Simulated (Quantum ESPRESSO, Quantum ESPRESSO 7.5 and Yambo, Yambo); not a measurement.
**Quasiparticle gap of BP (honeycomb monolayer) in Yambo**

How does a plane-wave GW calculation on BP (honeycomb monolayer) run from the first input to the gap?

Calculated with Quantum ESPRESSO 7.5 and Yambo 5.3.0; PBE and many-body steps on it, plane waves.

**1. The starting structure**

The cell holds 2 atoms: 1 B and 1 P. Its edges and angles: a = 3.213 Å, b = 3.213 Å, c = 14.000 Å, α = 90.0°, β = 90.0°, γ = 120.0°. Vacuum lies along c.

The structure was relaxed with PBE. The runs that relaxed it are not among those shown.

**2. Ground state**

This step: Quantum ESPRESSO 7.5; DFT, PBE, plane waves, norm-conserving pseudopotentials.

The ground-state density comes first.

pw.in reads:

```
&control
  calculation = 'scf'
  prefix = 'x'
  outdir = 'o'
  pseudo_dir = 'pseudo'
/
&system
  ibrav = 0
  nat = 2
  ntyp = 2
  ecutwfc = 68.0
  nbnd = 9
  force_symmorphic = .true.
/
&electrons
  conv_thr = 1e-10
  electron_maxstep = 80
  mixing_beta = 0.5
/
ATOMIC_SPECIES
  B 10.81 B.upf
  P 30.974 P.upf
CELL_PARAMETERS angstrom
  3.2130031113 0.0000000002 0.0000000000
  -1.6065015558 2.7825423167 0.0000000000
  0.0000000000 0.0000000000 14.0000000000
ATOMIC_POSITIONS crystal
  B 0.3333333333 0.6666666667 0.5000000000
  P 0.6666666667 0.3333333333 0.5000000000
K_POINTS automatic
  12 12 1 0 0 0
```

Run with:

```console
> OMP_NUM_THREADS=1 mpirun -n 4 pw.x -nk 4 -in pw.in > pw.out
```

Output:

```text
Program PWSCF v.7.5 starts

     This program is part of the open-source Quantum ESPRESSO suite
     for quantum simulation of materials; please cite
         "P. Giannozzi et al., J. Phys.:Condens. Matter 21 395502 (2009);
         "P. Giannozzi et al., J. Phys.:Condens. Matter 29 465901 (2017);
         "P. Giannozzi et al., J. Chem. Phys. 152 154105 (2020);
     in publications or presentations arising from this work. More details at
     Message from routine setup:
     using ibrav=0 with symmetry is DISCOURAGED, use correct ibrav instead

     G-vector sticks info

     bravais-lattice index     =            0
     lattice parameter (alat)  =       6.0717  a.u.
     unit-cell volume          =     844.6515 (a.u.)^3
     number of atoms/cell      =            2
     number of atomic types    =            2
     number of electrons       =         8.00
     number of Kohn-Sham states=            9
     kinetic-energy cutoff     =      68.0000  Ry
     charge density cutoff     =     272.0000  Ry
     scf convergence threshold =      1.0E-10
     mixing beta               =       0.5000
     number of iterations used =            8  plain     mixing
     Exchange-correlation= PBE
                           (   1   4   3   4   0   0   0)

     celldm(1)=   6.071696  celldm(2)=   0.000000  celldm(3)=   0.000000
     celldm(4)=   0.000000  celldm(5)=   0.000000  celldm(6)=   0.000000

     crystal axes: (cart. coord. in units of alat)
               a(1) = (   1.000000   0.000000   0.000000 )
               a(2) = (  -0.500000   0.866025   0.000000 )
               a(3) = (   0.000000   0.000000   4.357294 )

     reciprocal axes: (cart. coord. in units 2 pi/alat)
               b(1) = (  1.000000  0.577350 -0.000000 )
               b(2) = ( -0.000000  1.154701  0.000000 )
               b(3) = (  0.000000 -0.000000  0.229500 )
     Pseudo is Norm-conserving + core correction, Zval =  3.0
     Generated using ONCVPSP code by D. R. Hamann
     Using radial grid of 1534 points,  4 beta functions with:
     Pseudo is Norm-conserving + core correction, Zval =  5.0
     Generated using ONCVPSP code by D. R. Hamann
     Using radial grid of 1298 points,  6 beta functions with:
     B                 3.00    10.81000     B ( 1.00)
     P                 5.00    30.97400     P ( 1.00)

     12 Sym. Ops. (no inversion) found

   Cartesian axes

     site n.     atom                  positions (alat units)
         1        B      tau(   1) = (  -0.0000000   0.5773503   2.1786471  )
         2        P      tau(   2) = (   0.5000000   0.2886751   2.1786471  )

     number of k points=    19
                       cart. coord. in units 2pi/alat
        k(    1) = (   0.0000000   0.0000000   0.0000000), wk =   0.0138889
        k(    2) = (  -0.0000000   0.0962250   0.0000000), wk =   0.0833333
        k(    3) = (  -0.0000000   0.1924501   0.0000000), wk =   0.0833333
        k(    4) = (  -0.0000000   0.2886751   0.0000000), wk =   0.0833333
        k(    5) = (  -0.0000000   0.3849002   0.0000000), wk =   0.0833333
        k(    6) = (  -0.0000000   0.4811252   0.0000000), wk =   0.0833333
        k(    7) = (   0.0000000  -0.5773503   0.0000000), wk =   0.0416667
        k(    8) = (   0.0833333   0.1443376   0.0000000), wk =   0.0833333
        k(    9) = (   0.0833333   0.2405626   0.0000000), wk =   0.1666667
        k(   10) = (   0.0833333   0.3367877   0.0000000), wk =   0.1666667
     [... 7 further rows ...]
        k(   18) = (   0.2500000   0.5292377   0.0000000), wk =   0.1666667
        k(   19) = (   0.3333333   0.5773503   0.0000000), wk =   0.0277778

     Dense  grid:    63979 G-vectors     FFT dimensions: (  32,  32, 144)

     Initial potential from superposition of free atoms

     starting charge       7.9996, renormalised to       8.0000
     Starting wfcs are    8 randomized atomic wfcs +    1 random wfcs

     per-process dynamical memory:    42.1 Mb

     Self-consistent Calculation

     iteration #  1     ecut=    68.00 Ry     beta= 0.50

     total energy              =     -19.70770457 Ry
     estimated scf accuracy    <       0.17792628 Ry

     iteration #  2     ecut=    68.00 Ry     beta= 0.50

     total energy              =     -19.73551642 Ry
     estimated scf accuracy    <       0.01870297 Ry

     iteration #  3     ecut=    68.00 Ry     beta= 0.50

     total energy              =     -19.73737694 Ry
     estimated scf accuracy    <       0.00227271 Ry

     iteration #  4     ecut=    68.00 Ry     beta= 0.50

     total energy              =     -19.73756447 Ry
     estimated scf accuracy    <       0.00012120 Ry

     iteration #  5     ecut=    68.00 Ry     beta= 0.50

     total energy              =     -19.73758024 Ry
     estimated scf accuracy    <       0.00001288 Ry

     iteration #  6     ecut=    68.00 Ry     beta= 0.50

     total energy              =     -19.73758209 Ry
     estimated scf accuracy    <       0.00000021 Ry

     iteration #  7     ecut=    68.00 Ry     beta= 0.50

     total energy              =     -19.73758229 Ry
     estimated scf accuracy    <       0.00000018 Ry

     iteration #  8     ecut=    68.00 Ry     beta= 0.50

     total energy              =     -19.73758229 Ry
     estimated scf accuracy    <       0.00000002 Ry

     iteration #  9     ecut=    68.00 Ry     beta= 0.50

     total energy              =     -19.73758230 Ry
     estimated scf accuracy    <          4.6E-10 Ry

     iteration # 10     ecut=    68.00 Ry     beta= 0.50

     total energy              =     -19.73758230 Ry
     estimated scf accuracy    <          2.9E-10 Ry

     iteration # 11     ecut=    68.00 Ry     beta= 0.50

     End of self-consistent calculation

          k = 0.0000 0.0000 0.0000 (  7899 PWs)   bands (ev):

   -16.1762  -6.6286  -4.1564  -4.1564   1.2673   2.1654   2.1654   2.5843
     2.9239

          k =-0.0000 0.0962 0.0000 (  7931 PWs)   bands (ev):

   -16.0707  -6.5141  -4.6920  -4.3601   1.3847   1.9743   2.5935   2.7150
     3.1795

          k =-0.0000 0.1925 0.0000 (  7968 PWs)   bands (ev):

   -15.7574  -6.1733  -5.9529  -4.8311   1.4594   1.8674   3.1026   3.6206
     3.7322

          k =-0.0000 0.2887 0.0000 (  8002 PWs)   bands (ev):

     [... further k-points ...]

     highest occupied, lowest unoccupied level (ev):    -2.4907   -1.5921

!    total energy              =     -19.73758230 Ry
     estimated scf accuracy    <          1.2E-12 Ry

     The total energy is the sum of the following terms:
     one-electron contribution =     -77.39190710 Ry
     hartree contribution      =      39.83619177 Ry
     xc contribution           =      -6.50500439 Ry
     ewald contribution        =      24.32313742 Ry

     convergence has been achieved in  11 iterations

     XML data file, charge density, pseudopotentials, collected wavefunctions

=------------------------------------------------------------------------------=
   JOB DONE.
=------------------------------------------------------------------------------=
```

It took 6.6 s on 4 MPI ranks of Arm Neoverse V1, shared host; peak memory 0.34 GiB.

Numbers from this step:

- total energy: -268.5435 eV
- gap: 0.8986 eV
- k of the valence top: 0.3333, 0.3333, 0
- k of the conduction bottom: 0.3333, 0.3333, 0
- least direct gap: 0.8986 eV

The gap is direct, at (0.333, 0.333, 0.000).

**3. Empty states on the mesh, 6×6×1 mesh, 62 bands**

The sums over transitions need many empty states on a uniform mesh; this step solves for them.

Edit pw.in of step 2 so:

```diff
@@ -1,3 +1,3 @@
 &control
-  calculation = 'scf'
+  calculation = 'nscf'
   prefix = 'x'
@@ -11,3 +11,3 @@
   ecutwfc = 68.0
-  nbnd = 9
+  nbnd = 62
   force_symmorphic = .true.
@@ -15,5 +15,6 @@
 &electrons
-  conv_thr = 1e-10
+  conv_thr = 1e-9
   electron_maxstep = 80
-  mixing_beta = 0.5
+  diago_full_acc = .true.
+  diago_thr_init = 5e-6
 /
@@ -30,2 +31,2 @@
 K_POINTS automatic
-  12 12 1 0 0 0
+  6 6 1 0 0 0
```

Output:

```text
[banner, memory and clock lines left out]
Program PWSCF v.7.5 starts

     Atomic positions and unit cell read from directory:
     o/x.save/

     Message from routine setup:
     using ibrav=0 with symmetry is DISCOURAGED, use correct ibrav instead

     G-vector sticks info

     bravais-lattice index     =            0
     lattice parameter (alat)  =       6.0717  a.u.
     unit-cell volume          =     844.6515 (a.u.)^3
     number of atoms/cell      =            2
     number of atomic types    =            2
     number of electrons       =         8.00
     number of Kohn-Sham states=           62
     kinetic-energy cutoff     =      68.0000  Ry
     charge density cutoff     =     272.0000  Ry
     Exchange-correlation= PBE
                           (   1   4   3   4   0   0   0)

     celldm(1)=   6.071696  celldm(2)=   0.000000  celldm(3)=   0.000000
     celldm(4)=   0.000000  celldm(5)=   0.000000  celldm(6)=   0.000000

     crystal axes: (cart. coord. in units of alat)
               a(1) = (   1.000000   0.000000   0.000000 )
               a(2) = (  -0.500000   0.866025   0.000000 )
               a(3) = (   0.000000   0.000000   4.357294 )

     reciprocal axes: (cart. coord. in units 2 pi/alat)
               b(1) = (  1.000000  0.577350 -0.000000 )
               b(2) = ( -0.000000  1.154701  0.000000 )
               b(3) = (  0.000000 -0.000000  0.229500 )
     Pseudo is Norm-conserving + core correction, Zval =  3.0
     Generated using ONCVPSP code by D. R. Hamann
     Using radial grid of 1534 points,  4 beta functions with:
     Pseudo is Norm-conserving + core correction, Zval =  5.0
     Generated using ONCVPSP code by D. R. Hamann
     Using radial grid of 1298 points,  6 beta functions with:
     B                 3.00    10.81000     B ( 1.00)
     P                 5.00    30.97400     P ( 1.00)

     12 Sym. Ops. (no inversion) found

   Cartesian axes

     site n.     atom                  positions (alat units)
         1        B      tau(   1) = (  -0.0000000   0.5773503   2.1786471  )
         2        P      tau(   2) = (   0.5000000   0.2886751   2.1786471  )

     number of k points=     7
                       cart. coord. in units 2pi/alat
        k(    1) = (   0.0000000   0.0000000   0.0000000), wk =   0.0555556
        k(    2) = (  -0.0000000   0.1924501   0.0000000), wk =   0.3333333
        k(    3) = (  -0.0000000   0.3849002   0.0000000), wk =   0.3333333
        k(    4) = (   0.0000000  -0.5773503   0.0000000), wk =   0.1666667
        k(    5) = (   0.1666667   0.2886751   0.0000000), wk =   0.3333333
        k(    6) = (   0.1666667   0.4811252   0.0000000), wk =   0.6666667
        k(    7) = (   0.3333333   0.5773503   0.0000000), wk =   0.1111111

     Dense  grid:    63979 G-vectors     FFT dimensions: (  32,  32, 144)

     The potential is recalculated from file :
     o/x.save/charge-density

     Starting wfcs are    8 randomized atomic wfcs +   54 random wfcs

     Band Structure Calculation

     End of band structure calculation

          k = 0.0000 0.0000 0.0000 (  7899 PWs)   bands (ev):

   -16.1761  -6.6286  -4.1563  -4.1563   1.2673   2.1654   2.1654   2.5843
     2.9239   3.3343   5.5480   6.1197   6.2316  10.2748  10.2750  11.0851
    11.0851  11.1306  15.9254  16.6379  16.6379  17.3054  18.5727  20.0272
[...]
27.3608  28.9777  29.3902  29.3902  29.9672  30.0258

          k =-0.0000 0.1925 0.0000 (  7968 PWs)   bands (ev):

[...]
29.1087  29.1259  29.3009  29.4917  29.7704  30.4846

          k =-0.0000 0.3849 0.0000 (  7982 PWs)   bands (ev):

[...]
23.1323  25.0372  25.7137  25.8093  25.8853  25.9201  26.7398  27.6152
    27.6415  28.9731  29.1789  29.3134  30.6230  30.8554  31.0283  31.0326
    31.6432  31.7525  31.8995  32.0926  32.9644  33.3525

          k = 0.0000-0.5774 0.0000 (  8014 PWs)   bands (ev):

     [... further k-points ...]

     highest occupied, lowest unoccupied level (ev):    -2.4907   -1.5921

     XML data file, pseudopotentials, collected wavefunctions
```

The job ended after 7.6 s (4 MPI ranks; peak memory 0.41 GiB).

This step gave:

* gap: 0.8986 eV
* k of the valence top: 0.3333, 0.3333, 0
* k of the conduction bottom: 0.3333, 0.3333, 0
* least direct gap: 0.8986 eV
* k points computed: 7
* lowest point of the top converged band, above the valence top: 32.52 eV

On this mesh the gap is 0.899 eV.

**4. Conversion and set-up**

This step: Yambo 5.3.0; conversion and set-up on PBE, plane waves, norm-conserving pseudopotentials.

The states are converted to the many-body program's format and the q mesh is built.

Run with:

```console
> (cd o/x.save; p2y > p2y.log; mv SAVE ../..); yambo > setup.log
```

Output:

```text
 Yambo, version 5.3.0

 [02] CORE Variables Setup
 =========================

  [02.01] Unit cells
  ==================

  Cell kind             :  HCP
  Atoms in the cell     :  B  P
  number of B  atoms    :  1
  number of P  atoms    :  1

  List of atomic masses
  Mass of B     :  10.81000
  Mass of P     :  30.97400

  List of atomic coordinates    : [cc]
  B1       : -0.49256E-09   3.5055       13.228      order 1
  P1       :   3.03585   1.75275  13.22808  order 2

  Alat factors          :   6.07170   5.25824  26.45617 [a.u.]
  Direct lattice volume :  844.6515 [a.u.]
  Direct lattice vectors:  A[ 1 ]  A[ 2 ]  A[ 3 ]
   A[ 1 ]:   1.0000      0.71877E-10   0.0000      [iru]
    6.0717      0.37795E-09   0.0000      [cc]
   A[ 2 ]: -0.500000  1.000000  0.000000  [iru]
  -3.035848  5.258243  0.000000  [cc]
   A[ 3 ]:  0.000000  0.000000  1.000000  [iru]
    0.00000   0.00000  26.45617  [cc]

  Recip. lattice volume :  0.293672 [a.u.]
  Recip. lattice vectors:  B[ 1 ]  B[ 2 ]  B[ 3 ]
   B[ 1 ]:  1.000000  0.500000  0.000000  [iku]
   1.034832  0.597461 -0.000000  [cc]
   B[ 2 ]: -0.71877E-10   1.0000       0.0000      [iku]
  -0.74380E-10   1.1949       0.0000      [cc]
   B[ 3 ]:  0.000000  0.000000  1.000000  [iku]
   0.000000 -0.000000  0.237494  [cc]

  [02.02] Symmetries
  ==================

  Inversion symmetry    : yes
  Spatial inversion     : no
  Inversion index       :  13
  K-space Time-reversal : yes
  Magnetic symmetries   : no
  Time-reversal derived K-space symmetries:  13  24
  Group table correct   : yes
  Symmetries units      :  [cc]

   [S  1]:   1.0000     -0.10876E-26   0.0000      0.16444E-16   1.0000       0.0000       0.0000       0.0000       1.0000
   [S  2]:  -1.0000     -0.12449E-09   0.0000     -0.10781E-09   1.0000       0.0000       0.0000       0.0000      -1.0000
   [S  3]: -0.500000  0.866025  0.000000 -0.866025 -0.500000  0.000000  0.000000  0.000000  1.000000
[...]
[S  9]: -0.500000 -0.866025  0.000000  0.866025 -0.500000  0.000000  0.000000  0.000000 -1.000000
   [S 10]: -0.500000  0.866025  0.000000 -0.866025 -0.500000  0.000000  0.000000  0.000000 -1.000000
     [... 12 further rows ...]
   [S*23]: -0.500000 -0.866025 -0.000000 -0.866025  0.500000 -0.000000 -0.000000 -0.000000 -1.000000
   [S*24]: -0.500000  0.866025 -0.000000  0.866025  0.500000 -0.000000 -0.000000 -0.000000 -1.000000

  [02.03] Reciprocal space
  ========================

  nG shells         :  3110
  nG charge         :   63979
  nG WFs            :  10039
  nC WFs            :   8046
  G-vecs. in first 80 shells:  [ Number ]
     1    3    5    7    9   11   17   29   41
    53   55   67   69   81   93   95  107  113
   125  137  139  151  163  175  177  189  195
[...]
787   799   801   825   837   849   861   873
  ...
  Shell energy in first 80 shells:  [ mHa ]
[...]
IBZ K-points                                      :   7
  BZ  K-points                                      :   36

  K/Q-points units:
  rlu = crystal or reduced units; cc = cartesian coordinates; iku = interal k-units

  K [1]          [rlu]:  0.000000  0.000000  0.000000
         WF components:   7899
  K [2]          [rlu]:  0.74184E-26  0.16667       0.0000
         WF components:   7968
  K [3]          [rlu]: -0.48741E-26  0.33333       0.0000
         WF components:   7982
  K [4]          [rlu]: -0.74990E-26 -0.50000       0.0000
         WF components:   8014
  K [5]          [rlu]:  0.166667  0.166667  0.000000
         WF components:   8008
  K [6]          [rlu]:  0.166667  0.333333  0.000000
         WF components:   8011
  K [7]          [rlu]:  0.333333  0.333333  0.000000
         WF components:   8046

  [02.05] Energies & Occupations
  ==============================

  [X] === General ===
  [X] Electronic Temperature                        :  0.000000  0.000000 [eV K]
  [X] Bosonic    Temperature                        :  0.000000  0.000000 [eV K]
  [X] Finite Temperature mode                       : no
  [X] El. density                                   :  0.63916E+23 [cm-3]
  [X] Fermi Level                                   : -2.490705 [eV]

  [X] === Gaps and Widths ===
  [X] Conduction Band Min                           :  0.898596 [eV]
  [X] Valence Band Max                              :  0.000000 [eV]
  [X] Filled Bands                                  :   4
  [X] Empty Bands                                   :    5   62
  [X] Direct Gap                                    :  0.898596 [eV]
  [X] Direct Gap localized at k                     :   7
  [X] Indirect Gap                                  :  0.898596 [eV]
  [X] Indirect Gap between kpts                     :   7   7
  [X] Last valence band width                       :  2.796996 [eV]
  [X] 1st conduction band width                     :  3.651577 [eV]

  E @ K [1]:  [eV]
  -13.68544  -4.13785  -1.66564  -1.66564   3.75802   4.65613   4.65613   5.07504
  occ @ K [1]
[...]
E @ K [2]:  [eV]
[...]
occ @ K [2]
[...]
E @ K [3]:  [eV]
[...]
occ @ K [3]
[...]
E @ K [4]:  [eV]
[...]
occ @ K [4]
[...]
E @ K [5]:  [eV]
[...]
occ @ K [5]
[...]
E @ K [6]:  [eV]
[...]
occ @ K [6]
[...]
E @ K [7]:  [eV]
  -10.26451  -7.90812  -6.26471   0.00000   0.89860   6.39672   7.27228   8.46021
  occ @ K [7]
   2.000000  2.000000  2.000000  2.000000  0.000000  0.000000  0.000000  0.000000

 [03] Transferred momenta grid and indexing
 ==========================================

 IBZ Q-points                                      :   7
 BZ  Q-points                                      :   36

 K/Q-points units:
 rlu = crystal or reduced units; cc = cartesian coordinates; iku = interal k-units

 Q [1]          [rlu]:  0.000000  0.000000  0.000000
 Q [2]          [rlu]:  0.31647E-17  0.16667       0.0000
 Q [3]          [rlu]:  0.63294E-17  0.33333       0.0000
 Q [4]          [rlu]: -0.94941E-17 -0.50000       0.0000
 Q [5]          [rlu]:  0.166667  0.166667  0.000000
 Q [6]          [rlu]:  0.166667  0.333333  0.000000
 Q [7]          [rlu]:  0.333333  0.333333  0.000000

  [03.01] X indexes
  =================

   [03.01.01] Sigma indexes
   ========================

 [06] Game Over & Game summary
```

(Part 1 of 2 ends here.)

[Paths, hosts, dates, memory and timing lines, banners, echoed tables and standing remarks are left out of the program output.]

[Logs are printed without paths, hosts, clocks, repeated set-up lines and the standing remarks that a program may print on its own settings, such as how far it seeks lower states.]

[Runs of the session that timed out or met a known fault of the program may be left out.]

[Hosts, paths, dates, database ids (printed as entryN), source tags and the programs' standing remarks are cut or masked in the printed files.]
